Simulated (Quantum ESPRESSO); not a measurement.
# Cl-SiSi-Cl chair, 1 layer: a series in biaxial strain, part 3 of 7

Aim: how the results for Cl-SiSi-Cl chair, 1 layer change with biaxial strain.

Quantum ESPRESSO 7.5; plane-wave DFT, PBE, GBRV ultrasoft pseudopotentials.

So far. Step 2 (Relaxing cell and ions of the reference):  The last row is no step: it is a fresh SCF in the final cell with a new plane-wave basis, -1 meV from the row before. Step 3 (Relaxation with pw.x, -4 %): The relaxation lowers the energy by 4 meV an atom.

**4. SCF with pw.x, -4 %**

The self-consistent run of this member.

Contents of m0.scf.in:

```
&control
  prefix = 'm0.scf'
  outdir = './out'
  pseudo_dir = './pseudo'
  calculation = 'scf'
  tprnfor = .true.
/
&system
  ibrav = 0
  nat = 4
  ntyp = 2
  ecutwfc = 40
  ecutrho = 200
  occupations = 'smearing'
  smearing = 'fd'
  degauss = 0.002
  nbnd = 15
/
&electrons
  conv_thr = 1e-09
  mixing_beta = 0.4
  electron_maxstep = 120
  mixing_mode = 'plain'
/
ATOMIC_SPECIES
  Cl  35.4500  cl_pbe_v1.4.uspp.F.UPF
  Si  28.0850  si_pbe_v1.uspp.F.UPF
CELL_PARAMETERS angstrom
  3.78590090400000 0.00000000000000 0.00000000000000
  -1.89295045248000 3.27868635936000 0.00000000000000
  0.00000000000000 0.00000000000000 20.00000000000000
ATOMIC_POSITIONS crystal
  Cl  0.666666666700 0.333333333300 0.376808752000
  Si  0.666666666700 0.333333333300 0.480431601000
  Si  0.333333333300 0.666666666700 0.519568399000
  Cl  0.333333333300 0.666666666700 0.623191248000
K_POINTS automatic
  12 12 1 0 0 0
```

Started as:

```console
$ OMP_NUM_THREADS=1 mpirun -n 4 pw.x -nk 4 -in m0.scf.in > m0.scf.out
```

Log:

```text
[banner, memory and clock lines left out]
Program PWSCF v.7.5 starts
[citation notice left out]

[...]
Message from routine setup:
[...]
bravais-lattice index     =            0
     lattice parameter (alat)  =       7.1543  a.u.
     unit-cell volume          =    1675.3121 (a.u.)^3
     number of atoms/cell      =            4
     number of atomic types    =            2
     number of electrons       =        22.00
     number of Kohn-Sham states=           15
     kinetic-energy cutoff     =      40.0000  Ry
     charge density cutoff     =     200.0000  Ry
     scf convergence threshold =      1.0E-09
     mixing beta               =       0.4000
     number of iterations used =            8  plain     mixing
     Exchange-correlation= SLA  PW   PBE  PBE
                           (   1   4   3   4   0   0   0)

[...]
PseudoPot. # 1 for Cl read from file:
     ./pseudo/cl_pbe_v1.4.uspp.F.UPF
     Pseudo is Ultrasoft + core correction, Zval =  7.0
     Generated by new atomic code, or converted to UPF format
     Using radial grid of  909 points,  6 beta functions with:
                l(1) =   0
                l(2) =   0
                l(3) =   1
                l(4) =   1
                l(5) =   2
                l(6) =   2
     Q(r) pseudized with  8 coefficients,  rinner =    1.300   1.300   1.300
                                                       1.300   1.300

     PseudoPot. # 2 for Si read from file:
     ./pseudo/si_pbe_v1.uspp.F.UPF
     Pseudo is Ultrasoft + core correction, Zval =  4.0
     Generated by new atomic code, or converted to UPF format
     Using radial grid of  899 points,  6 beta functions with:
                l(1) =   0
                l(2) =   0
                l(3) =   1
                l(4) =   1
                l(5) =   2
                l(6) =   2
     Q(r) pseudized with  8 coefficients,  rinner =    0.900   0.900   0.900
                                                       0.900   0.900

     atomic species   valence    mass     pseudopotential
     Cl                7.00    35.45000     Cl( 1.00)
     Si                4.00    28.08500     Si( 1.00)

     12 Sym. Ops., with inversion, found

[...]
number of k points=    19  Fermi-Dirac smearing, width (Ry)=  0.0020
[...]
Dense  grid:    79917 G-vectors     FFT dimensions: (  36,  36, 180)

     Smooth grid:    57195 G-vectors     FFT dimensions: (  30,  30, 160)

     Initial potential from superposition of free atoms

     starting charge      21.9986, renormalised to      22.0000

     negative rho (up, down):  2.989E-02 0.000E+00
     Starting wfcs are   16 randomized atomic wfcs

     per-process dynamical memory:    64.7 Mb

     Self-consistent Calculation

     iteration #  1     ecut=    40.00 Ry     beta= 0.40
     Davidson diagonalization with overlap
     ethr =  1.00E-02,  avg # of iterations =  3.4

     Threshold (ethr) on eigenvalues was too large:
     Diagonalizing with lowered threshold

     Davidson diagonalization with overlap
     ethr =  4.03E-04,  avg # of iterations =  2.7

     negative rho (up, down):  3.008E-02 0.000E+00

     total energy              =     -85.96642125 Ry
     estimated scf accuracy    <       0.09437131 Ry

     iteration #  2     ecut=    40.00 Ry     beta= 0.40
[...]
negative rho (up, down):  2.985E-02 0.000E+00

[...]
total energy              =     -85.96456357 Ry
     estimated scf accuracy    <       0.02489318 Ry

     iteration #  3     ecut=    40.00 Ry     beta= 0.40
[...]
negative rho (up, down):  2.962E-02 0.000E+00

[...]
total energy              =     -85.96637302 Ry
     estimated scf accuracy    <       0.00173736 Ry

     iteration #  4     ecut=    40.00 Ry     beta= 0.40
[...]
negative rho (up, down):  2.939E-02 0.000E+00

[...]
total energy              =     -85.96674246 Ry
     estimated scf accuracy    <       0.00035911 Ry

     iteration #  5     ecut=    40.00 Ry     beta= 0.40
[...]
negative rho (up, down):  2.937E-02 0.000E+00

[...]
total energy              =     -85.96676788 Ry
     estimated scf accuracy    <       0.00006905 Ry

     iteration #  6     ecut=    40.00 Ry     beta= 0.40
[...]
negative rho (up, down):  2.932E-02 0.000E+00

[...]
total energy              =     -85.96678992 Ry
     estimated scf accuracy    <       0.00001567 Ry

     iteration #  7     ecut=    40.00 Ry     beta= 0.40
[...]
negative rho (up, down):  2.931E-02 0.000E+00

[...]
total energy              =     -85.96679084 Ry
     estimated scf accuracy    <       0.00000305 Ry

     iteration #  8     ecut=    40.00 Ry     beta= 0.40
[...]
negative rho (up, down):  2.930E-02 0.000E+00

[...]
total energy              =     -85.96679200 Ry
     estimated scf accuracy    <       0.00000004 Ry

     iteration #  9     ecut=    40.00 Ry     beta= 0.40
[...]
negative rho (up, down):  2.930E-02 0.000E+00

[...]
total energy              =     -85.96679209 Ry
     estimated scf accuracy    <       0.00000002 Ry

     iteration # 10     ecut=    40.00 Ry     beta= 0.40
[...]
negative rho (up, down):  2.929E-02 0.000E+00

[...]
total energy              =     -85.96679208 Ry
     estimated scf accuracy    <       0.00000001 Ry

     iteration # 11     ecut=    40.00 Ry     beta= 0.40
[...]
negative rho (up, down):  2.929E-02 0.000E+00

[...]
End of self-consistent calculation

          k = 0.0000 0.0000 0.0000 (  7163 PWs)   bands (ev):

   -17.9653 -17.8104 -12.5830  -8.2701  -6.3370  -4.7356  -4.7356  -4.4803
    -4.4803  -1.9711  -1.9711  -0.8179   1.5707   1.5919   1.5919

          k = 0.0000 0.0962 0.0000 (  7171 PWs)   bands (ev):

   -17.9454 -17.7958 -12.5122  -8.2557  -6.3441  -4.9572  -4.7884  -4.5804
    -4.5004  -2.4794  -2.0978  -0.5829   1.4105   1.8899   2.0413

[...]
the Fermi energy is    -1.4225 ev

!    total energy              =     -85.96679209 Ry
     estimated scf accuracy    <          7.1E-11 Ry
     smearing contrib. (-TS)   =      -0.00000000 Ry
     internal energy E=F+TS    =     -85.96679209 Ry

     The total energy is F=E-TS. E is the sum of the following terms:
     one-electron contribution =    -369.52898693 Ry
     hartree contribution      =     189.20889055 Ry
     xc contribution           =     -27.52870978 Ry
     ewald contribution        =     121.88201408 Ry

     convergence has been achieved in  11 iterations

     negative rho (up, down):  2.929E-02 0.000E+00

     Forces acting on atoms (cartesian axes, Ry/au):

     atom    1 type  1   force =     0.00000000    0.00000000   -0.00002452
     atom    2 type  2   force =     0.00000000    0.00000000    0.00000002
     atom    3 type  2   force =     0.00000000    0.00000000   -0.00000002
     atom    4 type  1   force =    -0.00000000   -0.00000000    0.00002452

     Total force =     0.000035     Total SCF correction =     0.000018
     SCF correction compared to forces is large: reduce conv_thr to get better values

[...]
```

Elapsed: 21 s, on 4 MPI ranks of Intel Xeon Platinum 8488C (Sapphire Rapids), shared host; peak memory 0.64 GiB.

Numbers from this step:

* free energy: -1169.6378 eV
* Fermi energy: -1.423 eV
* valence top, on the run's zero: -1.971 eV
* conduction bottom, on the run's zero: -0.8179 eV
* gap by band count: 1.153 eV

**5. Potential by pp.x, -4 %**

plot_num = 11 writes the bare and Hartree potential, from which vacuum levels or, in a crystal, the mean potential are read.

Contents of m0.pot.in:

```
&inputpp
  prefix = 'm0.scf'
  outdir = './out'
  filplot = 'm0.pot.dat'
  plot_num = 11
/
```

Started as:

```console
$ OMP_NUM_THREADS=1 mpirun -n 4 pp.x -in m0.pot.in > m0.pot.out
```

Log:

```text
[banner, memory and clock lines left out]
Program POST-PROC v.7.5 starts

          URL

     ./out/m0.scf.save/

     IMPORTANT: XC functional enforced from input :
     Exchange-correlation= PBE
                           (   1   4   3   4   0   0   0)
     Any further DFT definition will be discarded
     Please, verify this is what you really want

     negative rho (up, down):  2.929E-02 0.000E+00

     Calling punch_plot, plot_num =  11
     Writing data to file  m0.pot.dat
     Message from routine chdens:
     namelist plot not found or invalid, exiting
```

Elapsed: 1.9 s, on 4 MPI ranks; peak memory 0.1 GiB.

Read from the output:

- slope of the potential above: 8.64e-6 eV/Å
- upper vacuum line continued to the top atoms, over the valence top: 5.550 eV
- slope of the potential below: -1.15e-5 eV/Å
- lower vacuum line continued to the bottom atoms, over the valence top: 5.549 eV
- vacuum level at the upper face over the valence top of the mesh: 5.550 eV
- vacuum level at the lower face over the valence top of the mesh: 5.550 eV

Electrostatic potential energy of an electron; zero at the highest filled level of the SCF mesh. The potential energy, planar mean by z:

```csv
z (Å),"potential energy, planar mean (eV)"
0.0,5.55
0.5,5.55
1.0,5.55
1.5,5.55
2.0,5.55
2.5,5.55
3.0,5.55
3.5,5.55
4.0,5.55
4.5,5.55
5.0,5.55
5.5,5.52
6.0,5.40
6.5,4.63
7.0,0.267
7.5,-8.30
8.0,-1.86
8.5,1.95
9.0,-2.27
9.5,-8.84
10.0,-11.4
10.5,-8.84
11.0,-2.27
11.5,1.95
12.0,-1.86
12.5,-8.30
13.0,0.267
13.5,4.63
14.0,5.40
14.5,5.52
15.0,5.55
15.5,5.55
16.0,5.55
16.5,5.55
17.0,5.55
17.5,5.55
18.0,5.55
18.5,5.55
19.0,5.55
19.5,5.55
```

(Continued in part 4 of 7.)

[Logs are printed without paths, hosts, clocks, repeated set-up lines and the standing remarks that a program may print on its own settings, such as how far it seeks lower states.]

[Hosts, paths, dates, database ids (printed as entryN), source tags and the programs' standing remarks are cut or masked in the printed files.]

[Maps of the electrostatic potential energy from the unnamed code leave out the sawtooth potential of an applied field or a dipole correction, so their vacuum need not be flat; planar profiles and work functions include it.]
